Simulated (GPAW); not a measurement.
# Calculated records

Some values are withheld and marked by numbers in brackets.

```cif
data_ca
_symmetry_space_group_name_H-M 'P 1'
_symmetry_Int_Tables_number 1
_cell_length_a 3.9457
_cell_length_b 3.9457
_cell_length_c 33.3297
_cell_angle_alpha 90.000
_cell_angle_beta 90.000
_cell_angle_gamma 60.000
_cell_volume 449.37
loop_
_atom_site_label
_atom_site_type_symbol
_atom_site_fract_x
_atom_site_fract_y
_atom_site_fract_z
_atom_site_occupancy
Ca1 Ca 0.00000 0.00000 0.21002 1
Ca2 Ca 0.33333 0.33333 0.30668 1
Ca3 Ca 0.66667 0.66667 0.40334 1
Ca4 Ca 0.00000 0.00000 0.50011 1
Ca5 Ca 0.33333 0.33333 0.59737 1
Ca6 Ca 0.66667 0.66667 0.69383 1
Ca7 Ca 0.00000 0.00000 0.78713 1
_calc_subject 'A 7-layer slab of Ca(111) in an electric field'
_calc_method 'GPAW, PAW setups; slab in vacuum (and 2 further levels or steps)'
_calc_program 'GPAW 26.7.0'
_calc_settings_of_one_run 'mode pw, cutoff 400 eV, PBE, k mesh (9, 9), fermi-dirac smearing, smearing width 0.1 eV, nbands 160, dipole on, probe 4.8 Å'
_calc_cost '10 runs, 84 min in all on 1 thread of Intel Xeon Platinum 8488C (Sapphire Rapids), shared host (the runs of this entry)'
_calc_notes 'The in-plane lattice was kept as typed, which isn’t the functional’s own and leaves some strain; spin-orbit coupling and temperature are left out.'
_calc_work_function_upper_and_lower_face '2.966 and 3.000 eV'
_calc_dipole_along_the_normal '0.00263 e Å'
_calc_induced_dipole_per_field '[1]'
_calc_out_of_plane_polarisability_per_area_alpha_eps_0_a '24.5 Å'
```

**Question.** What are the withheld values?

[1] induced dipole per field (Ca(111)): 1.82 e Å per V/Å. The field induces 1.82 e Å per V/Å, a polarisable thickness α/(ε0 A) of 24.5 Å beside 19.2 Å between the outermost nuclei. A perfect conductor would give the distance between its two image planes; a dielectric of thickness t gives t(1 - 1/ε).

[Logs are printed without paths, hosts, clocks, repeated set-up lines and the standing remarks that a program may print on its own settings, such as how far it seeks lower states.]

[Hosts, paths, dates, database ids (printed as entryN), source tags and the programs' standing remarks are cut or masked in the printed files.]
